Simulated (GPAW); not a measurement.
# 1T-ZrSeTe monolayer in an electric field

Wanted: the out-of-plane polarisability of 1T-ZrSeTe monolayer.

Main program and level: GPAW 26.7.0; GPAW, PAW setups; layer in a repeated cell with vacuum, relaxation of atoms and in-plane cell, in the first sound run; inputs show where later runs differ.

Most raw output is cut from this account.

### 1. Set-up

The cell holds 3 atoms: 1 Te, 1 Zr and 1 Se. Cell: a = 3.885 Å, b = 3.885 Å, c = 17.622 Å, α = 90.0°, β = 90.0°, γ = 120.0°. Vacuum lies along c.

### 2. Relaxing the atoms

The atoms are relaxed first, since the surface dipole, and with it the work function, follows the positions of the outer layers.

The input, run.py:

```python
import json
import numpy as np
from ase import Atoms
from ase.filters import FrechetCellFilter
from ase.optimize import BFGS
from gpaw import GPAW, PW

slab = Atoms(
    ['Te', 'Zr', 'Se'],
    positions=[
        [1.94250, 1.12150, 7.00000],
        [0.00000, 0.00000, 8.95437],
        [-0.00000, 2.24301, 10.62198]],
    cell=[[3.885, 0.0, 0.0], [-1.9425, 3.36451, 0.0], [0.0, 0.0, 17.622]],
    pbc=[True, True, True])

slab.calc = GPAW(mode=PW(600), xc='PBE', kpts={'size': (9, 9, 1), 'gamma': True},
                 occupations={'name': 'fermi-dirac', 'width': 0.05}, nbands='160%',
                 convergence={'density': 1e-05}, maxiter=200,
                 symmetry={'tolerance': 1e-3}, txt='slab.txt')
result = {}
# The in-plane cell is free; stress needs a cell that repeats along all three vectors
path = []
opt = BFGS(FrechetCellFilter(slab, mask=[1, 1, 0, 0, 0, 1]), maxstep=0.2)
opt.attach(lambda: path.append((slab.get_potential_energy(), slab.positions.tolist(), slab.get_forces().tolist())))
result['relaxed'] = bool(opt.run(fmax=0.02, steps=45))
result['path'] = path
result['cell'] = slab.cell.tolist()
print('in-plane lattice', slab.cell.cellpar().round(4)[[0, 1, 5]])
energy = slab.get_potential_energy()
fermi = slab.calc.get_fermi_level()
v = slab.calc.get_electrostatic_potential().mean((0, 1)) - fermi
n = slab.calc.get_pseudo_density().mean((0, 1))
L = slab.cell[2, 2]
z = np.arange(len(v)) * L / len(v)
low, high = slab.positions[:, 2].min(), slab.positions[:, 2].max()
below, above = np.interp([low - 4.8, high + 4.8], z, v)
slopes = [np.interp(x, z, np.gradient(v, z)) for x in (low - 4.8, high + 4.8)]
eps = np.array([[slab.calc.get_eigenvalues(k, s) for k in range(len(slab.calc.get_ibz_k_points()))]
                for s in range(slab.calc.get_number_of_spins())]) - fermi
top, bottom = eps[eps < 0].max(), eps[eps > 0].min()
dipole = slab.get_dipole_moment()[2]
print(f'energy {energy:.4f} eV, Fermi level {fermi:.4f} eV, dipole {dipole:.5f} e A')
print(f'potential 4.8 A off the faces, from the Fermi level: lower {below:.4f} eV, upper {above:.4f} eV')
print(f'slope of the potential there: lower {slopes[0]:.5f}, upper {slopes[1]:.5f} eV/A')
print(f'nearest levels on the mesh: {top:.4f} and {bottom:.4f} eV')
print('magnetic moment', round(slab.get_magnetic_moment(), 3))
result.update(energy=energy, fermi=fermi, dipole=dipole, below=below, above=above, slopes=slopes, edges=[top, bottom],
              z=z.tolist(), v=v.tolist(), n=n.tolist(), positions=slab.positions.tolist(),
              forces=slab.get_forces(apply_constraint=False).tolist(), moments=slab.get_magnetic_moments().tolist())
json.dump(result, open('result.json', 'w'))
```

The run is started by

```sh
> OMP_NUM_THREADS=1 OPENBLAS_NUM_THREADS=1 python run.py
```

It took 4.8 min on 1 thread of Arm Neoverse V2, shared host; peak memory 0.36 GiB.

This step gave:

```yaml
dipole_along_the_normal: -0.002191 e·Å
levels_nearest_the_fermi_level_on_the_mesh: -0.2981, 0.04191 eV from the Fermi level
```

The electrostatic potential energy of an electron (without an applied field's), less the Fermi level, planar mean by z:

| z (Å) | electrostatic potential energy of an electron (without an applied field's), less the Fermi level, planar mean (eV) |
| --- | --- |
| 0.0 | 4.91 |
| 0.5 | 4.91 |
| 1.0 | 4.91 |
| 1.5 | 4.91 |
| 2.0 | 4.91 |
| 2.5 | 4.91 |
| 3.0 | 4.91 |
| 3.5 | 4.90 |
| 4.0 | 4.90 |
| 4.5 | 4.87 |
| 5.0 | 4.76 |
| 5.5 | 4.31 |
| 6.0 | 2.49 |
| 6.5 | -4.06 |
| 7.0 | -15.5 |
| 7.5 | -10.2 |
| 8.0 | -3.33 |
| 8.5 | -8.10 |
| 9.0 | -15.4 |
| 9.5 | -8.71 |
| 10.0 | -7.63 |
| 10.5 | -14.3 |
| 11.0 | -2.94 |
| 11.5 | 3.05 |
| 12.0 | 4.51 |
| 12.5 | 4.83 |
| 13.0 | 4.90 |
| 13.5 | 4.91 |
| 14.0 | 4.92 |
| 14.5 | 4.92 |
| 15.0 | 4.92 |
| 15.5 | 4.91 |
| 16.0 | 4.91 |
| 16.5 | 4.91 |
| 17.0 | 4.91 |
| 17.5 | 4.91 |

Table of pseudo valence density, planar mean by z:

z (Å), pseudo valence density, planar mean (e/Å³) and a bar from the least value:
```
     0.00      0.000 
     0.53      0.000 
     0.88      0.000 
     1.41      0.000 
     1.94      0.000 
     2.29      0.000 
     2.82      0.000 
     3.35      0.000 
     3.70      0.000 
     4.23      0.001 
     4.76      0.003 
     5.11      0.009 
     5.64      0.038 #
     6.17      0.143 #####
     6.52      0.246 #########
     7.05      0.099 ####
     7.58      0.296 ###########
     7.93      0.279 ##########
     8.46      0.378 ##############
     8.99      0.837 ##############################
     9.52      0.444 ################
     9.87      0.371 #############
    10.40      0.202 #######
    10.93      0.287 ##########
    11.28      0.159 ######
    11.81      0.037 #
    12.34      0.007 
    12.69      0.003 
    13.22      0.001 
    13.75      0.000 
    14.10      0.000 
    14.63      0.000 
    15.15      0.000 
    15.51      0.000 
    16.04      0.000 
    16.56      0.000 
    16.92      0.000 
    17.45      0.000
```

The relaxation lowered the energy of the cell by 0.158 eV (energies extrapolated to zero smearing; the optimiser's log prints free energies). The largest force left on a free atom is 0.015 eV/Å.

### 3. The slab's potential

The work function is the vacuum plateau of the electrostatic potential less the Fermi level; a dipole layer lets the two faces have plateaus of their own.

This step: GPAW, PAW setups; slab in vacuum (GPAW 26.7.0).

The cell differs from the one that the last finished run ended in (c 17.622 → 17.370 Å).

run.py, as its differences from that of step 2:

```diff
@@ -3,4 +3,2 @@
 from ase import Atoms
-from ase.filters import FrechetCellFilter
-from ase.optimize import BFGS
 from gpaw import GPAW, PW
@@ -10,21 +8,14 @@
     positions=[
-        [1.94250, 1.12150, 7.00000],
-        [0.00000, 0.00000, 8.95437],
-        [-0.00000, 2.24301, 10.62198]],
-    cell=[[3.885, 0.0, 0.0], [-1.9425, 3.36451, 0.0], [0.0, 0.0, 17.622]],
-    pbc=[True, True, True])
+        [1.93854, 1.11921, 7.00000],
+        [-0.00000, -0.00000, 8.88747],
+        [0.00000, 2.23844, 10.37001]],
+    cell=[[3.87708, 0.0, 0.0], [-1.93854, 3.35765, 0.0], [0.0, 0.0, 17.37]],
+    pbc=[True, True, False])
 
-slab.calc = GPAW(mode=PW(600), xc='PBE', kpts={'size': (9, 9, 1), 'gamma': True},
+slab.calc = GPAW(mode=PW(400), xc='PBE', kpts={'size': (9, 9, 1), 'gamma': True},
                  occupations={'name': 'fermi-dirac', 'width': 0.05}, nbands='160%',
                  convergence={'density': 1e-05}, maxiter=200,
+                 poissonsolver={'dipolelayer': 'xy'},
                  symmetry={'tolerance': 1e-3}, txt='slab.txt')
 result = {}
-# The in-plane cell is free; stress needs a cell that repeats along all three vectors
-path = []
-opt = BFGS(FrechetCellFilter(slab, mask=[1, 1, 0, 0, 0, 1]), maxstep=0.2)
-opt.attach(lambda: path.append((slab.get_potential_energy(), slab.positions.tolist(), slab.get_forces().tolist())))
-result['relaxed'] = bool(opt.run(fmax=0.02, steps=45))
-result['path'] = path
-result['cell'] = slab.cell.tolist()
-print('in-plane lattice', slab.cell.cellpar().round(4)[[0, 1, 5]])
 energy = slab.get_potential_energy()
```

The job ended after 17 s (1 thread; peak memory 0.19 GiB).

Numbers from this step:

```yaml
dipole_along_the_normal: -0.001652 e·Å
levels_nearest_the_fermi_level_on_the_mesh: -0.2975, 0.04189 eV from the Fermi level
upper_work_function: 4.922 eV
lower_work_function: 4.902 eV
```

The electrostatic potential energy of an electron (without an applied field's), less the Fermi level, planar mean by z:

| z (Å) | electrostatic potential energy of an electron (without an applied field's), less the Fermi level, planar mean (eV) |
| --- | --- |
| 0.0 | 4.91 |
| 0.5 | 4.90 |
| 1.0 | 4.90 |
| 1.5 | 4.90 |
| 2.0 | 4.90 |
| 2.5 | 4.90 |
| 3.0 | 4.90 |
| 3.5 | 4.90 |
| 4.0 | 4.89 |
| 4.5 | 4.86 |
| 5.0 | 4.71 |
| 5.5 | 4.10 |
| 6.0 | 1.68 |
| 6.5 | -6.53 |
| 7.0 | -16.2 |
| 7.5 | -7.86 |
| 8.0 | -3.44 |
| 8.5 | -10.2 |
| 9.0 | -14.9 |
| 9.5 | -7.34 |
| 10.0 | -9.30 |
| 10.5 | -12.9 |
| 11.0 | -0.996 |
| 11.5 | 3.57 |
| 12.0 | 4.63 |
| 12.5 | 4.86 |
| 13.0 | 4.91 |
| 13.5 | 4.92 |
| 14.0 | 4.92 |
| 14.5 | 4.92 |
| 15.0 | 4.92 |
| 15.5 | 4.92 |
| 16.0 | 4.92 |
| 16.5 | 4.92 |
| 17.0 | 4.92 |

Table of pseudo valence density, planar mean by z:

z (Å), pseudo valence density, planar mean (e/Å³) and a bar from the least value:
```
     0.00      0.000 
     0.43      0.000 
     0.86      0.000 
     1.29      0.000 
     1.93      0.000 
     2.36      0.000 
     2.79      0.000 
     3.22      0.000 
     3.65      0.000 
     4.07      0.001 
     4.72      0.004 
     5.15      0.013 
     5.58      0.043 ##
     6.00      0.126 #####
     6.43      0.249 #########
     6.86      0.122 #####
     7.51      0.302 ###########
     7.93      0.270 ##########
     8.36      0.385 ##############
     8.79      0.804 ##############################
     9.22      0.599 ######################
     9.65      0.374 ##############
    10.29      0.201 #######
    10.72      0.293 ###########
    11.15      0.166 ######
    11.58      0.053 ##
    12.01      0.015 #
    12.44      0.004 
    13.08      0.001 
    13.51      0.000 
    13.94      0.000 
    14.37      0.000 
    14.80      0.000 
    15.23      0.000 
    15.87      0.000 
    16.30      0.000 
    16.73      0.000 
    17.16      0.000
```

The potential is flat to 1.9e-4 eV/Å where it is read, so the vacuum is wide enough.

### 4. Field on

A uniform field along the normal polarises the slab; the atoms stay fixed, so this is the electronic response alone.

run.py, as its differences from that of step 3:

```diff
@@ -4,2 +4,3 @@
 from gpaw import GPAW, PW
+from gpaw.external import ConstantElectricField
 
@@ -18,2 +19,3 @@
                  poissonsolver={'dipolelayer': 'xy'},
+                 external=ConstantElectricField(-0.2, [0, 0, 1]),
                  symmetry={'tolerance': 1e-3}, txt='slab.txt')
```

Run time: 50 s. Hardware: 1 thread; peak memory 0.28 GiB.

Numbers from this step:

| Property | Result |
| --- | --- |
| dipole along the normal | -0.08269 e·Å |
| levels nearest the Fermi level on the mesh | -0.2871, 0.04146 eV from the Fermi level |
| potential below the slab, the applied field's own ramp left out | 4.322 eV from the Fermi level |
| potential above the slab, the applied field's own ramp left out | 5.471 eV from the Fermi level |

Table of electrostatic potential energy of an electron (without an applied field's), less the Fermi level, planar mean by z:

z (Å), electrostatic potential energy of an electron (without an applied field's), less the Fermi level, planar mean (eV) and a bar from the least value:
```
        0        4.9 #############################
        1        4.3 ############################
        2        4.3 ############################
        3        4.3 ############################
        4        4.3 ############################
        5        4.1 ############################
        6        1.2 ########################
        7      -16.5 
        8       -3.6 ##################
        9      -14.9 ##
       10       -9.0 ##########
       11       -0.6 ######################
       12        5.2 ##############################
       13        5.5 ##############################
       14        5.5 ##############################
       15        5.5 ##############################
       16        5.5 ##############################
       17        5.4 ##############################
```

The dipole is now -0.0827 e Å, against -0.0017 in the run without a field.

### 5. Field on

run.py, as its differences from that of step 4:

```diff
@@ -19,3 +19,3 @@
                  poissonsolver={'dipolelayer': 'xy'},
-                 external=ConstantElectricField(-0.2, [0, 0, 1]),
+                 external=ConstantElectricField(-0.1, [0, 0, 1]),
                  symmetry={'tolerance': 1e-3}, txt='slab.txt')
```

Elapsed: 50 s, on 1 thread; peak memory 0.28 GiB.

Numbers from this step:

| Item | Value |
| --- | --- |
| dipole along the normal | -0.04208 e·Å |
| levels nearest the Fermi level on the mesh | -0.2923, 0.04167 eV from the Fermi level |
| potential below the slab, the applied field's own ramp left out | 4.611 eV from the Fermi level |
| potential above the slab, the applied field's own ramp left out | 5.196 eV from the Fermi level |

Table of electrostatic potential energy of an electron (without an applied field's), less the Fermi level, planar mean by z:

| z (Å) | electrostatic potential energy of an electron (without an applied field's), less the Fermi level, planar mean (eV) |
| --- | --- |
| 0.0 | 4.90 |
| 0.5 | 4.61 |
| 1.0 | 4.61 |
| 1.5 | 4.61 |
| 2.0 | 4.61 |
| 2.5 | 4.61 |
| 3.0 | 4.61 |
| 3.5 | 4.61 |
| 4.0 | 4.60 |
| 4.5 | 4.57 |
| 5.0 | 4.43 |
| 5.5 | 3.83 |
| 6.0 | 1.43 |
| 6.5 | -6.74 |
| 7.0 | -16.3 |
| 7.5 | -7.97 |
| 8.0 | -3.50 |
| 8.5 | -10.2 |
| 9.0 | -14.9 |
| 9.5 | -7.26 |
| 10.0 | -9.18 |
| 10.5 | -12.7 |
| 11.0 | -0.778 |
| 11.5 | 3.81 |
| 12.0 | 4.89 |
| 12.5 | 5.13 |
| 13.0 | 5.18 |
| 13.5 | 5.19 |
| 14.0 | 5.20 |
| 14.5 | 5.20 |
| 15.0 | 5.20 |
| 15.5 | 5.20 |
| 16.0 | 5.20 |
| 16.5 | 5.20 |
| 17.0 | 5.17 |

The dipole is now -0.0421 e Å, against -0.0017 in the run without a field.

### 6. Field on

run.py, as its differences from that of step 5:

```diff
@@ -19,3 +19,3 @@
                  poissonsolver={'dipolelayer': 'xy'},
-                 external=ConstantElectricField(-0.1, [0, 0, 1]),
+                 external=ConstantElectricField(-0.05, [0, 0, 1]),
                  symmetry={'tolerance': 1e-3}, txt='slab.txt')
```

The job ended after 50 s (1 thread; peak memory 0.28 GiB).

The electrostatic potential energy of an electron (without an applied field's), less the Fermi level, planar mean by z:

| z (Å) | electrostatic potential energy of an electron (without an applied field's), less the Fermi level, planar mean (eV) |
| --- | --- |
| 0 | 4.91 |
| 1 | 4.76 |
| 2 | 4.76 |
| 3 | 4.76 |
| 4 | 4.75 |
| 5 | 4.57 |
| 6 | 1.56 |
| 7 | -16.3 |
| 8 | -3.47 |
| 9 | -14.9 |
| 10 | -9.24 |
| 11 | -0.887 |
| 12 | 4.76 |
| 13 | 5.04 |
| 14 | 5.06 |
| 15 | 5.06 |
| 16 | 5.06 |
| 17 | 5.05 |

### 7. Field on

run.py, as its differences from that of step 6:

```diff
@@ -19,3 +19,3 @@
                  poissonsolver={'dipolelayer': 'xy'},
-                 external=ConstantElectricField(-0.05, [0, 0, 1]),
+                 external=ConstantElectricField(0.05, [0, 0, 1]),
                  symmetry={'tolerance': 1e-3}, txt='slab.txt')
```

The job ended after 50 s (1 thread; peak memory 0.28 GiB).

The electrostatic potential energy of an electron (without an applied field's), less the Fermi level, planar mean by z:

z (Å), electrostatic potential energy of an electron (without an applied field's), less the Fermi level, planar mean (eV) and a bar from the least value:
```
      0.0        4.9 ##############################
      0.5        5.0 ##############################
      1.0        5.0 ##############################
      1.5        5.0 ##############################
      2.0        5.0 ##############################
      2.5        5.0 ##############################
      3.0        5.0 ##############################
      3.5        5.0 ##############################
      4.0        5.0 ##############################
      4.5        5.0 ##############################
      5.0        4.8 ##############################
      5.5        4.2 #############################
      6.0        1.8 #########################
      6.5       -6.4 ##############
      7.0      -16.1 
      7.5       -7.8 ############
      8.0       -3.4 ##################
      8.5      -10.2 ########
      9.0      -15.0 ##
      9.5       -7.4 ############
     10.0       -9.4 ##########
     10.5      -13.0 ####
     11.0       -1.1 #####################
     11.5        3.4 ############################
     12.0        4.5 #############################
     12.5        4.7 ##############################
     13.0        4.8 ##############################
     13.5        4.8 ##############################
     14.0        4.8 ##############################
     14.5        4.8 ##############################
     15.0        4.8 ##############################
     15.5        4.8 ##############################
     16.0        4.8 ##############################
     16.5        4.8 ##############################
     17.0        4.8 ##############################
```

### 8. In a field

run.py, as its differences from that of step 7:

```diff
@@ -19,3 +19,3 @@
                  poissonsolver={'dipolelayer': 'xy'},
-                 external=ConstantElectricField(0.05, [0, 0, 1]),
+                 external=ConstantElectricField(0.1, [0, 0, 1]),
                  symmetry={'tolerance': 1e-3}, txt='slab.txt')
```

Wall time 50 s (1 thread); peak memory 0.28 GiB.

The dipole is now 0.0392 e Å, against -0.0017 in the run without a field.

### 9. In a field

run.py, as its differences from that of step 8:

```diff
@@ -19,3 +19,3 @@
                  poissonsolver={'dipolelayer': 'xy'},
-                 external=ConstantElectricField(0.1, [0, 0, 1]),
+                 external=ConstantElectricField(0.2, [0, 0, 1]),
                  symmetry={'tolerance': 1e-3}, txt='slab.txt')
```

Wall time 50 s (1 thread); peak memory 0.28 GiB.

The dipole is now 0.0798 e Å, against -0.0017 in the run without a field.

### 10. In a field

run.py, as its differences from that of step 9:

```diff
@@ -19,3 +19,3 @@
                  poissonsolver={'dipolelayer': 'xy'},
-                 external=ConstantElectricField(0.2, [0, 0, 1]),
+                 external=ConstantElectricField(0.3, [0, 0, 1]),
                  symmetry={'tolerance': 1e-3}, txt='slab.txt')
```

Run time: 50 s. Hardware: 1 thread; peak memory 0.28 GiB.

The dipole is now 0.121 e Å, against -0.0017 in the run without a field.

### 11. The series

The members are put on one axis.

This step: induced dipole against applied field (GPAW 26.7.0).

Table of dipole along the normal by field:

| field (V/Å) | dipole along the normal (e·Å) |
| --- | --- |
| -0.200 | -0.0827 |
| -0.100 | -0.0421 |
| -0.050 | -0.0218 |
| 0.000 | -0.00165 |
| 0.050 | 0.0189 |
| 0.100 | 0.0392 |
| 0.200 | 0.0798 |
| 0.300 | 0.121 |

### 12. What came out

| Property | Result |
| --- | --- |
| work function, upper and lower face | 4.922 and 4.902 eV |
| dipole along the normal | -0.00165 e Å |
| induced dipole per field | 0.406 e Å per V/Å |
| out-of-plane polarisability per area, α/(ε0 A) | 5.65 Å |

**Reading.** The field induces 0.406 e Å per V/Å, a polarisable thickness α/(ε0 A) of 5.65 Å beside 3.37 Å between the outermost nuclei. A perfect conductor would give the distance between its two image planes; a dielectric of thickness t gives t(1 - 1/ε). The induced dipole is linear in the field over this range. The small printed dipole stands for a step of 23 meV from the lower to the upper face, and the probes find 20 meV; values this small are near the numerical noise of both. A level lies at the Fermi level, so the layer came out without a gap at this level of theory, however far the next level lies. The layer's cell and atoms come from the relaxation; spin-orbit coupling and temperature are left out.

[Logs are printed without paths, hosts, clocks, repeated set-up lines and the standing remarks that a program may print on its own settings, such as how far it seeks lower states.]

[Hosts, paths, dates, database ids (printed as entryN), source tags and the programs' standing remarks are cut or masked in the printed files.]
